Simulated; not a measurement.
# Barriers and T(E) in Si/Ca, part 3 of 4

Wanted: barrier heights, local density of states and T(E) for Si/Ca. The semiconductor is Si diamond(111), undoped, with its far face capped by hydrogen, and the metal is Ca fcc(111), in direct contact. After relaxation the nearest pair at the metal is Ca–Si at 2.97 Å, along the normal. The common net has a side of 3.868 Å, which strains the semiconductor by +0.0 % and the metal by -0.9 %, against typed lattice constants near PBE's. The first steps treat the bulk crystals alone.

PBE DFT, plane waves, PAW files (the session's first sound run).

So far. Step 4 (Relaxation): The largest force component on a free atom ends at 0.032 eV/Å. At one or more of this run's solves the program warned of density in the dipole ramp over its bound, where dipole, forces and levels can be off.

## (5) The contact's transmission, atomic planes in the barrier 6, gap between the electrodes 12.44 Å

This step: PBE DFT, plane waves, PAW files; ballistic transmission by layer matching between semi-infinite leads.

System of this step: Si/Ca. The cell holds 28 atoms: 18 Si, 9 Ca and 1 H. Cell: a = 3.868 Å, b = 3.868 Å, c = 70.011 Å, α = 90.0°, β = 90.0°, γ = 120.0°. Regions: left electrode, 12 atoms (12 Si); barrier, 6 atoms (6 Si); right electrode, 9 atoms (9 Ca). Vacuum lies along c.

The semiconductor is one lead and the metal the other. The lead's open channels mark its band edges against the Fermi level.

input.yaml reads:

```yaml
crystal:
  lattice:
    - [3.868, 0.0, 0.0]
    - [-1.934, 3.3497862618, 0.0]
    - [0.0, 0.0, 70.0114660567]
  atoms:
    - { symbol: Si, position: [0.0, 0.0, 0.1214086846] }
    - { symbol: Si, position: [0.33333333, 0.66666667, 0.1326855303] }
    - { symbol: Si, position: [0.33333333, 0.66666667, 0.1665160675] }
    - { symbol: Si, position: [0.66666667, 0.33333333, 0.1777929133] }
    - { symbol: Si, position: [0.66666667, 0.33333333, 0.2116234505] }
    - { symbol: Si, position: [0.0, 0.0, 0.2229002962] }
    - { symbol: Si, position: [0.0, 0.0, 0.2567308335] }
    - { symbol: Si, position: [0.33333333, 0.66666667, 0.2680076792] }
    - { symbol: Si, position: [0.33333333, 0.66666667, 0.3018382164] }
    - { symbol: Si, position: [0.66666667, 0.33333333, 0.3131150621] }
    - { symbol: Si, position: [0.66666667, 0.33333333, 0.3469286577] }
    - { symbol: Si, position: [0.0, 0.0, 0.3581609779] }
    - { symbol: Si, position: [0.0, 0.0, 0.3919801981] }
    - { symbol: Si, position: [0.33333333, 0.66666667, 0.403217749] }
    - { symbol: Si, position: [0.33333333, 0.66666667, 0.437081305] }
    - { symbol: Si, position: [0.66666667, 0.33333333, 0.4483010902] }
    - { symbol: Si, position: [0.66666667, 0.33333333, 0.4822683222] }
    - { symbol: Si, position: [0.0, 0.0, 0.4935055573] }
    - { symbol: Ca, position: [0.0, 0.0, 0.5359013345] }
    - { symbol: Ca, position: [0.33333333, 0.66666667, 0.5811469937] }
    - { symbol: Ca, position: [0.66666667, 0.33333333, 0.6264656046] }
    - { symbol: Ca, position: [0.0, 0.0, 0.6720574001] }
    - { symbol: Ca, position: [0.33333333, 0.66666667, 0.7176491956] }
    - { symbol: Ca, position: [0.66666667, 0.33333333, 0.763240991] }
    - { symbol: Ca, position: [0.0, 0.0, 0.8088327865] }
    - { symbol: Ca, position: [0.33333333, 0.66666667, 0.8544245819] }
    - { symbol: Ca, position: [0.66666667, 0.33333333, 0.9000163774] }
    - { symbol: H, position: [0.0, 0.0, 0.0999836226] }
kpoints:
  mp_grid: { grid: [8, 8, 1] }
scf:
  occupations: { method: fermi_dirac, width: 0.1 }
  max_iter: 150
hamiltonian:
  xc: pbe
efield:
  axis: 3
  dipole_correction: true
output:
  transmission:
    kmesh: [12, 12]
    e_range: [-2.5, 2.5]
    de: 0.05
    leads: [[4, 6], [23, 24]]
  dos: { projected: true, e_range: [-6, 5], de: 0.05 }
  write_potential: true
  write_density: true
  volumetric_format: npy
  elf: true
```

Launch:

```
$ dft run input.yaml --threads 4 --pin off --max-ram 10240MiB --backend cpu --events-out ev --progress --plain --runs-dir out
```

Numbers of over 12 decimals in the logs are rounded to 6 here.

Log:

```text
[...]
Crystal: 28 atoms, lattice volume = 907.137 Å³
Basis set: ecut = 420 eV, 17921 PW (Γ)
Bands: 110, of which v1, the nominal top of the filled ones, is band 82 counted from 1 (81 counted from 0)
Symmetry: 6 space group operations
[...]
k-points: 10 of 64 (time reversal used)
[...]
SCF iter   1: F=—  HF=-27811.574371 eV  |F-HF|=—  |Δ(HF+E_count)|=         —  Δρ=3.05e-3  dr2=1.74e1  ethr=1.77e-3  p=0.080 e·Å  D=1.59e-2 V/Å  ΔV_dip=-1.11 eV  dr2_dipole=3.21e-3  V_vac-E_F(+/−)=2.54/3.78 eV  ⟨swp⟩=19.6  Hψ=8655  notcnv=0  defer=7
[...]
SCF iter  14: F=-27811.397149 eV  HF=-27811.397149 eV  |F-HF|=5.21e-8  |Δ(HF+E_count)|=   3.47e-9  Δρ=1.11e-6  dr2=6.89e-8  ethr=6.13e-11  p=0.107 e·Å  D=2.13e-2 V/Å  ΔV_dip=-1.49 eV  dr2_dipole=5.23e-9  V_vac-E_F(+/−)=2.85/4.45 eV  ⟨swp⟩=36.4  Hψ=4634  notcnv=0
[...]
SCF 1 converged in 14 iterations: F = -27811.397149 eV  dr2 = 6.89e-8
[...]
transmission: 109 of 1083 steps passed
transmission: 217 of 1083 steps passed
[...]
transmission: 1083 of 1083 steps passed
WARN: The output density's exchange-correlation potential varies sharply where the density is thin. Do not read a vacuum level from v_tot or v_xc, or from such a field of the output density. On a cell that repeats whose density bears no net charge and no dipole along the vacuum's axis use v_es (v_loc + v_h of the components); under efield.dipole_correction with no amplitude use v_es + v_field, which holds any externa [...]
SCF converged after 14 iterations
Free energy (F): -27811.397149 eV
[...]
Internal energy: -27810.987874 eV  (E = F + TS)
E sigma→0 (E₀):  -27811.192512 eV
Entropy (-TS):   -0.409274 eV (-14.617 meV/atom)
Fermi energy:    3.895964 eV
Dipole field:    D = 0.021358 V/Å  (p = 0.107072 e·Å, saw-weighted, corrected)
Work function:   Φ+ = 2.8501 eV (in doubt: plateau slope 5.7e-1 eV/Å)   Φ− = 4.4483 eV (in doubt: plateau slope 1.0e-2 eV/Å)
[...]
--- Band table (eV; the first three rows and the last of 10) ---
  k-point 0: bands = [... 78 lower, 3.6347, 3.7947, 3.8600, 3.8600, 3.9670, 4.1799, 4.5124, 4.8404, ... 24 higher]
  k-point 1: bands = [... 78 lower, 3.2566, 3.4189, 3.6311, 3.8160, 3.9414, 4.2283, 4.5632, 4.8697, ... 24 higher]
  k-point 2: bands = [... 78 lower, 3.0912, 3.1469, 3.4603, 3.7415, 4.0519, 4.3868, 4.6680, 4.8672, ... 24 higher]
  k-point 9: bands = [... 78 lower, 3.7299, 3.8175, 3.8547, 3.9071, 4.0054, 4.1462, 4.2582, 4.3238, ... 24 higher]
--- Transmission ---
  basis      : 121 plane waves across, 57 finite elements along
  points     : 19, standing for a mesh of 12 x 12
  energies   : 101 from -2.500000 to 2.500000 eV about the Fermi level, 0.050000 eV apart; the leads are filled to 0.000000 eV, and channels, transmission and decay are at 0.000000 eV
  crystal 0  : Si2, at the sites [4, 6], period 3.1567 Å, over 28.41 Å; its Hamiltonian steps by up to 32.6 meV: too much for a lead, lay more layers or, if its atoms are ordered, name the step of that order
    offset         : up to 0.0029 Å between an atom of the period and one for which it stands
    channels       : 0.000000e0 a spin
    conductance    : none, the energies end too early or step too widely for 300 K: set another output.transmission.e_range or a lower de, or, where they end at an eighth of basis.ecutwfc, a higher one
    slowest decay  : 0.0634 /Å at (0.0000, 0.0000)
  crystal 1  : Ca1, at the sites [23, 24], period 3.1919 Å, over 22.34 Å; its Hamiltonian steps by up to 6.5 meV
[...]
channels       : 9.861111e-1 a spin
[...]
slowest decay  : 0.0100 /Å at (0.1667, 0.1667)
  junction   : crystal 0 to crystal 1, 22.71 to 51.84 Å
    transmission   : 0.000000e0 a spin
[...]
```

The job ended after 4.2 min (4 threads of Arm Neoverse V1, shared host; peak memory 2.6 GiB; 13 min of CPU time).

Reading the cycles: dr2 is the Hartree energy of the density residual (eV), the measure of convergence; HF is the Harris–Foulkes estimate of the energy, which meets the free energy F at convergence.

This step gave:

- free energy: -27811.3971 eV
- Fermi energy: 3.896 eV
- level to which the leads are filled: 0 eV from the Fermi level
- transmission at the Fermi level (a spin, zone mean): 0
- channels of the lower lead: 0
- channels of the upper lead: 0.9861
- potential step in the lower lead: 32.6 meV
- potential step in the upper lead: 6.5 meV

One spin. The transmission, zone mean by energy, zero at the Fermi level:

energy (eV), transmission, zone mean and a bar:
```
    -2.50      0.271 ###################
    -2.35      0.300 #####################
    -2.15      0.323 ######################
    -2.00      0.312 ######################
    -1.80      0.379 ##########################
    -1.65      0.382 ###########################
    -1.45      0.422 #############################
    -1.40      0.431 ##############################
    -1.30      0.388 ###########################
    -1.10      0.308 #####################
    -0.95      0.265 ##################
    -0.80      0.148 ##########
    -0.60      0.045 ###
    -0.45      0.000 
    -0.25      0.000 
    -0.10      0.000 
     0.00      0.000 
     0.10      0.000 
     0.25      0.000 
     0.45      0.001 
     0.60      0.009 #
     0.80      0.022 ##
     0.95      0.139 ##########
     1.10      0.241 #################
     1.30      0.236 ################
     1.40      0.287 ####################
     1.45      0.266 ##################
     1.65      0.268 ###################
     1.75      0.313 ######################
     1.80      0.293 ####################
     2.00      0.297 #####################
     2.15      0.257 ##################
     2.35      0.172 ############
     2.50      0.178 ############
```

One spin. Open channels, zone mean against energy, zero at the Fermi level:

| energy (eV) | lower lead | upper lead |
| --- | --- | --- |
| -2.400 | 1.55 | 0.424 |
| -2.200 | 1.72 | 0.424 |
| -2.000 | 1.55 | 0.590 |
| -1.800 | 1.42 | 0.590 |
| -1.600 | 1.30 | 0.632 |
| -1.400 | 1.13 | 0.757 |
| -1.200 | 0.854 | 0.840 |
| -1.000 | 0.646 | 0.833 |
| -0.800 | 0.354 | 0.812 |
| -0.600 | 0.312 | 0.854 |
| -0.400 | 0.146 | 0.833 |
| -0.200 | 0.0208 | 0.625 |
| 0.000 | 0 | 0.986 |
| 0.200 | 0 | 0.778 |
| 0.400 | 0 | 0.986 |
| 0.600 | 0.125 | 1.26 |
| 0.800 | 0.333 | 1.05 |
| 1.000 | 0.5 | 1.22 |
| 1.200 | 0.75 | 1.11 |
| 1.400 | 0.986 | 1.07 |
| 1.600 | 1.36 | 0.944 |
| 1.800 | 1.65 | 0.903 |
| 2.000 | 2.03 | 0.778 |
| 2.200 | 2.15 | 0.611 |
| 2.400 | 2.26 | 0.590 |

Projected DOS an atom over height of the atomic layer and energy from the Fermi level. Layers: H Si Si Si Si Si Si Si Si Si Si Si Si Si Si Si Si Si Si Ca Ca Ca Ca Ca Ca Ca Ca Ca; projections on atoms miss part of the total, and the computed bands can run out at the top of the range; a column is the mean of 2 neighbouring layers, the last of those left over.

Ten even steps from '0' (0.00 states/eV) to '9' (0.88 states/eV), each cell a mean:
```
01222211210000
00111110110000
00000000021110
00000001151111
00000001264445
01111112366555
11222223486677
24444445587777
26666776554444
37777778654435
39877787865555
48676778853333
49999987843223
46655656632221
46776767532112
55566665311110
86555532100000
11211111110000
00111111100000
11221222210000
01111112210000
22233234520000
```
Columns: height of the atomic layer (Å) from 7.75 to 61.4 (not evenly spaced); rows upwards: energy from the Fermi level (eV) from -6 to 1.2.

Valence density in the ca plane at fractional y = 0.000, with atoms of Si and Ca and H within 0.2 Å of it. It is the smooth field of the valence electrons, not physical close to the nuclei.

Ten steps, logarithmic in the rise over the least value, from '0' (0.0 e/Å³) to '9' (6.5 e/Å³), each cell a mean:
```
33200000000000123323432258997310000000000000
43210001111000123443332136764210000000000000
33211112222111123333211112332100001110000001
32211223433211223332110000111000011111000011
32222234443221223321100000000000112221000112
32211234443221223321100000000000012211000112
33211123332111123332210001111100011111000011
43210011221101123443321124553100000000000000
43210000000000123333432247886310000000000000
33200000000000123212433369997410000000000000
```
Columns run along c (16.0 Å, from fractional 0.40 to 0.63 of the cell), rows up along a (3.9 Å). Atoms in or near the plane, at fractional coordinates: Si at (0.49, 0.00), Ca at (0.54, 0.00).

ELF in the ca plane at fractional y = 0.000, with atoms of Si and Ca and H within 0.2 Å of it. It is the smooth field of the valence electrons, not physical close to the nuclei.

Ten even steps from '0' (0.00 × 1e-1) to '9' (9.99 × 1e-1), each cell a mean:
```
00000000000002699999994234520000000000035432
00000000000000379999974577631001222100136775
00000000000000025676445788631123565321136887
00000000000000000011114677532246888642235776
00000000000000000000002455433357999753334554
00000000000000000000013566533347898743335665
00000000000000001333225788632235777532236787
00000000000000158998755788631012343210136887
00000000000001589999984356530000111000035653
00000000000002699999994323420000000000024324
```
Columns run along c (16.0 Å, from fractional 0.00 to 0.23 of the cell), rows up along a (3.9 Å). Atoms in or near the plane, at fractional coordinates: Si at (0.12, 0.00), Si at (0.22, 0.00), H at (0.10, 0.00).

Electrostatic potential energy in the ca plane at fractional y = 0.000, with atoms of Si and Ca and H within 0.2 Å of it. With pseudopotentials it is smooth inside the atoms' cores, unlike the true potential.

Ten even steps from '0' (-43 eV) to '9' (8 eV), each cell a mean:
```
27999999999999985000489850003789999999999999
68999999999999997434799874236899999999999999
89999999999999999888999987778999999899999999
88999998889999999999999999899999988888999988
88899988888999988999999999999999988888999988
88999998888999988999999999999999988888999988
89999999999999999999999998888999998889999998
89999999999999998767899986567899999999999999
48999999999999986201689862004789999999999999
16999999999999984000389840002689999999999999
```
Columns run along c (16.0 Å, from fractional 0.40 to 0.63 of the cell; values clipped at the 3rd and 97th percentile), rows up along a (3.9 Å). Atoms in or near the plane, at fractional coordinates: Si at (0.49, 0.00), Ca at (0.54, 0.00).

The semiconductor's channels close between -0.20 and +0.45 eV. In the worse lead the potential repeats within 33 meV, which the program flags as too much for a lead, so the lead is short or a field runs through it. At one or more of this run's solves the program warned of density in the dipole ramp over its bound, where dipole, forces and levels can be off.

(Part 3 of 4 ends here.)

[Logs are printed without paths, hosts, clocks, repeated set-up lines and the standing remarks that a program may print on its own settings, such as how far it seeks lower states.]

[Hosts, paths, dates, database ids (printed as entryN), source tags and the programs' standing remarks are cut or masked in the printed files.]
